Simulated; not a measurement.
**Stretching the linear Ga chain**

Wanted: energy, moment and open channels of the linear Ga chain from 12 % compression to 30 % stretch.

Program: an electronic-structure code. Level of theory: DFT PBE, plane waves, PAW; relaxation of a chain's period, in the first sound run; inputs show where later runs differ. Results are calculated unless marked as measured.

This is a report of a sequence of runs, with most program output left out.

## Step 1: The structure

The cell holds 1 atom: 1 Ga. Its edges and angles: a = 7.500 Å, b = 7.500 Å, c = 2.269 Å, α = 90.0°, β = 90.0°, γ = 90.0°. Vacuum lies along a and b. The structure's axis is c.

## Step 2: The relaxed wire

Band widths follow the bond lengths, so the chain is relaxed first. The atoms and the third cell vector are free; the box across stays fixed as vacuum. Moments are seeded so that a magnetic state can form if it lies lower. A Fermi-Dirac smearing is set since the result may be a metal. The pressure printed is a third of the stress's trace over the whole box, vacuum included; only the stress along the axis is relaxed.

input.yaml reads:

```yaml
crystal:
  lattice:
    - [7.5, 0.0, 0.0]
    - [0.0, 7.5, 0.0]
    - [0.0, 0.0, 2.2692]
  atoms:
    - { symbol: Ga, position: [0.5, 0.5, 0.0], spin: 0.5 }
magnetization:
  spin_polarized: true
kpoints:
  mp_grid: { grid: [1, 1, 36] }
scf:
  occupations: { method: fermi_dirac, width: 0.05 }
hamiltonian:
  xc: pbe
relax:
  cell: { fix: [a, b, alpha, beta, gamma] }
  max_steps: 60
```

On the command line:

```sh
$ dft run input.yaml --threads 4 --pin off --max-ram 8192MiB --backend cpu --events-out ev --progress --plain --runs-dir out
```

Elapsed: 5.5 s, on 4 threads of Arm Neoverse V1, shared host; peak memory 0.39 GiB.

Step by step:

| step | energy less that of the first step (eV) | largest force component (eV/Å) | pressure (GPa) | volume (Å³) |
| --- | --- | --- | --- | --- |
| 1 | 0.0000 | 0.0000 | 0.32 | 127.64 |
| 2 | -0.0015 | 0.0000 | 0.22 | 128.22 |
| 3 | -0.0019 | 0.0000 | 0.14 | 128.73 |
| 4* | -0.0020 | 0.0000 | 0.14 | 128.73 |

Relaxation steps marked * repeat the geometry before them on a plane-wave basis chosen anew for their cell, so energy and pressure can jump there.

| cell as run | before | after | change |
| --- | --- | --- | --- |
| c (Å) | 2.269 | 2.289 | +0.9 % |

The relaxed structure:

```
Ga
1.0
     7.50000    0.00000    0.00000
     0.00000    7.50000    0.00000
     0.00000    0.00000    2.28850
Ga
1
Direct
  0.50000 0.50000 0.00000
```

This step gave:

```yaml
energy_at_zero_smearing: -3781.6660 eV
cell_length_along_the_wire: 2.289 Å
```

The cell's length comes to 2.289 Å with no moment.

## Step 3: At a set period, period over the relaxed period 0.88, k-mesh 1×1×40

This step: DFT PBE, plane waves, PAW; channels and complex bands of a perfect chain.

The period is set to 0.88 times the relaxed one: shorter bonds widen the bands.

The cell differs from the one that the last finished run ended in (c 2.289 → 2.014 Å).

input.yaml, the sections that differ from step 2:

```yaml
crystal:
  lattice:
    - [7.5, 0.0, 0.0]
    - [0.0, 7.5, 0.0]
    - [0.0, 0.0, 2.0138835771]
  atoms:
    - { symbol: Ga, position: [0.5, 0.5, 0.0], spin: 0.5 }
kpoints:
  mp_grid: { grid: [1, 1, 40] }
output:
  transmission:
    e_range: [-2, 2]
    de: 0.035
    kmesh: [1, 1]
    reduced_basis: true
    leads: [[0, 0]]
  stress: true
# magnetization, scf, hamiltonian: as in step 2
# relax: removed
```

It took 20 s on 4 threads; peak memory 0.43 GiB; 68 s of CPU time.

This step gave:

```
energy at zero smearing                                   : -3781.0749 eV
channels at the energy nearest the Fermi level, spin up   : 2
channels at the energy nearest the Fermi level, spin down : 2
conductance of the lead as this run defines it            : 2.000 G₀
band gap                                                  : 0 eV
```

The open channels of the lead by energy, zero at the Fermi level:

| energy (eV) | spin up | spin down |
| --- | --- | --- |
| -2.000 | 1 | 1 |
| -1.895 | 1 | 1 |
| -1.790 | 1 | 1 |
| -1.685 | 1 | 1 |
| -1.615 | 1 | 1 |
| -1.510 | 1 | 1 |
| -1.405 | 1 | 1 |
| -1.300 | 1 | 1 |
| -1.195 | 1 | 1 |
| -1.090 | 1 | 1 |
| -0.985 | 1 | 1 |
| -0.915 | 1 | 1 |
| -0.810 | 1 | 1 |
| -0.705 | 0 | 0 |
| -0.600 | 2 | 2 |
| -0.495 | 2 | 2 |
| -0.390 | 2 | 2 |
| -0.285 | 2 | 2 |
| -0.215 | 2 | 2 |
| -0.110 | 2 | 2 |
| -0.005 | 2 | 2 |
| 0.100 | 2 | 2 |
| 0.205 | 2 | 2 |
| 0.310 | 2 | 2 |
| 0.415 | 2 | 2 |
| 0.485 | 2 | 2 |
| 0.590 | 2 | 2 |
| 0.695 | 2 | 2 |
| 0.800 | 2 | 2 |
| 0.905 | 2 | 2 |
| 1.010 | 2 | 2 |
| 1.115 | 2 | 2 |
| 1.185 | 2 | 2 |
| 1.290 | 2 | 2 |
| 1.395 | 2 | 2 |
| 1.500 | 2 | 2 |
| 1.605 | 2 | 2 |
| 1.710 | 2 | 2 |
| 1.815 | 2 | 2 |
| 1.885 | 2 | 2 |

At the computed energy nearest the Fermi level there are 2 spin-up and 2 spin-down channels, and the thermal average gives 2.00 G₀.

## Step 4: The chain at a fixed length, period over the relaxed period 0.92, k-mesh 1×1×38

The period is set to 0.92 times the relaxed one: shorter bonds widen the bands.

The cell differs from the one that the last finished run ended in (c 2.014 → 2.105 Å).

input.yaml: that of step 3 with these lines changed.

```diff
@@ -4,3 +4,3 @@
     - [0.0, 7.5, 0.0]
-    - [0.0, 0.0, 2.0138835771]
+    - [0.0, 0.0, 2.1054237397]
   atoms:
@@ -10,3 +10,3 @@
 kpoints:
-  mp_grid: { grid: [1, 1, 40] }
+  mp_grid: { grid: [1, 1, 38] }
 scf:
```

It took 20 s on 4 threads; peak memory 0.43 GiB; 64 s of CPU time.

At the computed energy nearest the Fermi level there are 2 spin-up and 2 spin-down channels, and the thermal average gives 2.00 G₀.

## Step 5: At a set period, period over the relaxed period 0.96, k-mesh 1×1×37

The period is set to 0.96 times the relaxed one: shorter bonds widen the bands.

The cell differs from the one that the last finished run ended in (c 2.105 → 2.197 Å).

input.yaml: that of step 4 with these lines changed.

```diff
@@ -4,3 +4,3 @@
     - [0.0, 7.5, 0.0]
-    - [0.0, 0.0, 2.1054237397]
+    - [0.0, 0.0, 2.1969639023]
   atoms:
@@ -10,3 +10,3 @@
 kpoints:
-  mp_grid: { grid: [1, 1, 38] }
+  mp_grid: { grid: [1, 1, 37] }
 scf:
```

The job ended after 18 s (4 threads; peak memory 0.41 GiB; 56 s of CPU time).

At the computed energy nearest the Fermi level there are 2 spin-up and 2 spin-down channels, and the thermal average gives 2.00 G₀.

## Step 6: The chain at a fixed length, period over the relaxed period 1, k-mesh 1×1×35

The period is set to 1.0 times the relaxed one, as the point of reference.

input.yaml: that of step 5 with these lines changed.

```diff
@@ -4,3 +4,3 @@
     - [0.0, 7.5, 0.0]
-    - [0.0, 0.0, 2.1969639023]
+    - [0.0, 0.0, 2.2885040649]
   atoms:
@@ -10,3 +10,3 @@
 kpoints:
-  mp_grid: { grid: [1, 1, 37] }
+  mp_grid: { grid: [1, 1, 35] }
 scf:
```

The job ended after 17 s (4 threads; peak memory 0.41 GiB; 57 s of CPU time).

At the computed energy nearest the Fermi level there are 2 spin-up and 2 spin-down channels, and the thermal average gives 2.00 G₀.

## Step 7: The chain at a fixed length, period over the relaxed period 1.04, k-mesh 1×1×34

The period is set to 1.04 times the relaxed one: longer bonds narrow the bands.

The cell differs from the one that the last finished run ended in (c 2.289 → 2.380 Å).

input.yaml: that of step 6 with these lines changed.

```diff
@@ -4,3 +4,3 @@
     - [0.0, 7.5, 0.0]
-    - [0.0, 0.0, 2.2885040649]
+    - [0.0, 0.0, 2.3800442275]
   atoms:
@@ -10,3 +10,3 @@
 kpoints:
-  mp_grid: { grid: [1, 1, 35] }
+  mp_grid: { grid: [1, 1, 34] }
 scf:
```

The job ended after 17 s (4 threads; peak memory 0.41 GiB).

At the computed energy nearest the Fermi level there are 3 spin-up and 3 spin-down channels, and the thermal average gives 3.00 G₀. The change of length costs 0.004 eV a cell and leaves no moment.

For the conductance of the lead as this run defines it, step 3 gave 2.00 G₀; this run, with period over the relaxed period 1.04 and k-mesh 1×1×34, gives 3.00 G₀ (+50 %).

## Step 8: At a set period, period over the relaxed period 1.08, k-mesh 1×1×33

The period is set to 1.08 times the relaxed one: longer bonds narrow the bands.

The cell differs from the one that the last finished run ended in (c 2.380 → 2.472 Å).

input.yaml: that of step 7 with these lines changed.

```diff
@@ -4,3 +4,3 @@
     - [0.0, 7.5, 0.0]
-    - [0.0, 0.0, 2.3800442275]
+    - [0.0, 0.0, 2.4715843901]
   atoms:
@@ -10,3 +10,3 @@
 kpoints:
-  mp_grid: { grid: [1, 1, 34] }
+  mp_grid: { grid: [1, 1, 33] }
 scf:
```

The job ended after 25 s (4 threads; peak memory 0.46 GiB; 76 s of CPU time).

At the computed energy nearest the Fermi level there are 3 spin-up and 3 spin-down channels, and the thermal average gives 3.00 G₀. The change of length costs -0.001 eV a cell and leaves no moment.

Between step 3 and this run (period over the relaxed period 1.08 and k-mesh 1×1×33) the value for the conductance of the lead as this run defines it moves from 2.00 G₀ to 3.00 G₀ (+50 %).

## Step 9: The chain at a fixed length, period over the relaxed period 1.13, k-mesh 1×1×31

The period is set to 1.13 times the relaxed one: longer bonds narrow the bands.

The cell differs from the one that the last finished run ended in (c 2.472 → 2.586 Å).

input.yaml: that of step 8 with these lines changed.

```diff
@@ -4,3 +4,3 @@
     - [0.0, 7.5, 0.0]
-    - [0.0, 0.0, 2.4715843901]
+    - [0.0, 0.0, 2.5860095934]
   atoms:
@@ -10,3 +10,3 @@
 kpoints:
-  mp_grid: { grid: [1, 1, 33] }
+  mp_grid: { grid: [1, 1, 31] }
 scf:
```

Wall time 23 s (4 threads); peak memory 0.47 GiB.

At the computed energy nearest the Fermi level there are 3 spin-up and 3 spin-down channels, and the thermal average gives 3.00 G₀. The change of length costs 0.002 eV a cell and leaves an absolute moment of 0.15 μB a cell.

For the conductance of the lead as this run defines it, step 3 gave 2.00 G₀; this run, with period over the relaxed period 1.13 and k-mesh 1×1×31, gives 3.00 G₀ (+50 %).

## Step 10: The chain at a fixed length, period over the relaxed period 1.2, k-mesh 1×1×30

The period is set to 1.2 times the relaxed one: longer bonds narrow the bands.

The cell differs from the one that the last finished run ended in (c 2.586 → 2.746 Å).

input.yaml: that of step 9 with these lines changed.

```diff
@@ -4,3 +4,3 @@
     - [0.0, 7.5, 0.0]
-    - [0.0, 0.0, 2.5860095934]
+    - [0.0, 0.0, 2.7462048779]
   atoms:
@@ -10,3 +10,3 @@
 kpoints:
-  mp_grid: { grid: [1, 1, 31] }
+  mp_grid: { grid: [1, 1, 30] }
 scf:
```

Wall time 27 s (4 threads); peak memory 0.47 GiB.

At the computed energy nearest the Fermi level there are 3 spin-up and 1 spin-down channels, and the thermal average gives 2.02 G₀. The change of length costs 0.037 eV a cell and leaves an absolute moment of 0.64 μB a cell.

## Step 11: At a set period, period over the relaxed period 1.3, k-mesh 1×1×27

The period is set to 1.3 times the relaxed one: longer bonds narrow the bands.

The cell differs from the one that the last finished run ended in (c 2.746 → 2.975 Å).

input.yaml: that of step 10 with these lines changed.

```diff
@@ -4,3 +4,3 @@
     - [0.0, 7.5, 0.0]
-    - [0.0, 0.0, 2.7462048779]
+    - [0.0, 0.0, 2.9750552844]
   atoms:
@@ -10,3 +10,3 @@
 kpoints:
-  mp_grid: { grid: [1, 1, 30] }
+  mp_grid: { grid: [1, 1, 27] }
 scf:
```

It took 14 s on 4 threads; peak memory 0.41 GiB.

Open channels of the lead against energy, zero at the Fermi level:

| energy (eV) | spin up | spin down |
| --- | --- | --- |
| -2.00 | 0 | 0 |
| -1.90 | 0 | 0 |
| -1.79 | 0 | 0 |
| -1.69 | 0 | 0 |
| -1.58 | 0 | 0 |
| -1.48 | 0 | 0 |
| -1.37 | 1 | 0 |
| -1.23 | 1 | 0 |
| -1.12 | 1 | 0 |
| -1.02 | 1 | 1 |
| -0.92 | 1 | 1 |
| -0.81 | 1 | 1 |
| -0.70 | 1 | 1 |
| -0.60 | 1 | 1 |
| -0.49 | 1 | 1 |
| -0.39 | 1 | 1 |
| -0.28 | 3 | 1 |
| -0.18 | 3 | 1 |
| -0.07 | 3 | 1 |
| -0.01 | 3 | 1 |
| 0.07 | 3 | 1 |
| 0.17 | 3 | 1 |
| 0.28 | 3 | 3 |
| 0.38 | 3 | 3 |
| 0.48 | 3 | 3 |
| 0.59 | 3 | 3 |
| 0.69 | 3 | 3 |
| 0.80 | 3 | 3 |
| 0.91 | 3 | 3 |
| 1.01 | 3 | 3 |
| 1.11 | 3 | 3 |
| 1.22 | 3 | 3 |
| 1.36 | 3 | 3 |
| 1.47 | 3 | 3 |
| 1.57 | 3 | 3 |
| 1.68 | 3 | 3 |
| 1.78 | 3 | 3 |
| 1.89 | 3 | 3 |
| 1.99 | 3 | 3 |

At the computed energy nearest the Fermi level there are 3 spin-up and 1 spin-down channels, and the thermal average gives 2.00 G₀. The change of length costs 0.140 eV a cell and leaves an absolute moment of 0.60 μB a cell.

## Step 12: Side by side

Times are for 4 threads of Arm Neoverse V1, shared host. The runs compared:

| no. | period over the relaxed period | conductance of the lead as this run defines it (G₀) | absolute moment (μB) | energy at zero smearing less the lowest (eV) | time | memory (GiB) |
| --- | --- | --- | --- | --- | --- | --- |
| 1 | 0.88 | 2.000 | 0 | 0.5923 | 20 s | 0.43 |
| 2 | 0.92 | 2.000 | 0 | 0.2270 | 20 s | 0.43 |
| 3 | 0.96 | 2.000 | 0 | 0.04963 | 18 s | 0.41 |
| 4 | 1 | 2.000 | 0 | 0.001127 | 17 s | 0.41 |
| 5 | 1.04 | 3.000 | 0 | 0.004663 | 17 s | 0.41 |
| 6 | 1.08 | 3.000 | 0 | 0 | 25 s | 0.46 |
| 7 | 1.13 | 2.997 | 0.1452 | 0.003306 | 23 s | 0.47 |
| 8 | 1.2 | 2.017 | 0.6375 | 0.03834 | 27 s | 0.47 |
| 9 | 1.3 | 2.000 | 0.5984 | 0.1409 | 14 s | 0.41 |

## Step 13: A varied input

This step: DFT PBE, plane waves, PAW; channels and complex bands of a perfect chain; changed: output.transmission.e_range = [-5, 2], output.transmission.de = 0.05, output.transmission.reduced_basis = false.

The atoms of the run at the relaxed period are kept and the input is varied, to see whether the result depends on it.

input.yaml, the sections that differ from step 11:

```yaml
crystal:
  lattice:
    - [7.5, 0.0, 0.0]
    - [0.0, 7.5, 0.0]
    - [0.0, 0.0, 2.2885040649]
  atoms:
    - { symbol: Ga, position: [0.5, 0.5, 0.0], spin: 0.5 }
kpoints:
  mp_grid: { grid: [1, 1, 35] }
output:
  transmission:
    e_range: [-5, 2]
    de: 0.05
    kmesh: [1, 1]
    reduced_basis: false
    leads: [[0, 0]]
  stress: true
# magnetization, scf, hamiltonian: as in step 11
```

Run time: 4 min. Hardware: 4 threads; peak memory 2.6 GiB; 15 min of CPU time.

Numbers from this step:

```
energy at zero smearing                                   : -3781.6661 eV
channels at the energy nearest the Fermi level, spin up   : 2
channels at the energy nearest the Fermi level, spin down : 2
```

Table of open channels of the lead by energy, zero at the Fermi level:

| energy (eV) | spin up | spin down |
| --- | --- | --- |
| -5.000 | 1 | 1 |
| -4.800 | 1 | 1 |
| -4.600 | 1 | 1 |
| -4.400 | 1 | 1 |
| -4.200 | 1 | 1 |
| -4.000 | 1 | 1 |
| -3.800 | 1 | 1 |
| -3.600 | 1 | 1 |
| -3.400 | 1 | 1 |
| -3.200 | 1 | 1 |
| -3.000 | 1 | 1 |
| -2.800 | 1 | 1 |
| -2.600 | 1 | 1 |
| -2.400 | 1 | 1 |
| -2.200 | 1 | 1 |
| -2.000 | 1 | 1 |
| -1.800 | 1 | 1 |
| -1.600 | 1 | 1 |
| -1.400 | 0 | 0 |
| -1.200 | 0 | 0 |
| -1.000 | 0 | 0 |
| -0.800 | 0 | 0 |
| -0.600 | 0 | 0 |
| -0.400 | 2 | 2 |
| -0.200 | 2 | 2 |
| 0.000 | 2 | 2 |
| 0.200 | 2 | 2 |
| 0.400 | 3 | 3 |
| 0.600 | 3 | 3 |
| 0.800 | 3 | 3 |
| 1.000 | 3 | 3 |
| 1.200 | 3 | 3 |
| 1.400 | 3 | 3 |
| 1.600 | 3 | 3 |
| 1.800 | 3 | 3 |
| 2.000 | 3 | 3 |

It took 4 min against 17 s for the run it varies; the program gives no conductance for this window, step and temperature, so that result is lost.

The channels at the energy nearest the Fermi level, spin up and channels at the energy nearest the Fermi level, spin down stay within 0.2 % plus 0.001 of the run it varies.

## Step 14: What came out

```
relaxed cell length              : 2.289 Å
conductance at period × 0.88     : 2.00 G₀
conductance at period × 1.0      : 2.00 G₀
conductance at period × 1.13     : 3.00 G₀
conductance at period × 1.3      : 2.00 G₀
absolute moment at period × 0.88 : 0 μB
absolute moment at period × 1.0  : 0 μB
absolute moment at period × 1.3  : 0.598 μB
```

**Reading.** In these runs no moment survives at the shortest period, and one is present from a factor of 1.13 on: longer bonds narrow the bands, which favours exchange splitting. Transport is coherent and elastic here: the atoms are frozen, so scattering by vibrations plays no part. No search over magnetic orders was made; another may lie lower. For the perfect chain only parallel moments were started; its antiparallel and spiral orders were not tested. The lead's cell of one atom keeps the chain straight and evenly spaced; a zigzag or dimerised form may lie lower.

[Logs are printed without paths, hosts, clocks, repeated set-up lines and the standing remarks that a program may print on its own settings, such as how far it seeks lower states.]

[Hosts, paths, dates, database ids (printed as entryN), source tags and the programs' standing remarks are cut or masked in the printed files.]
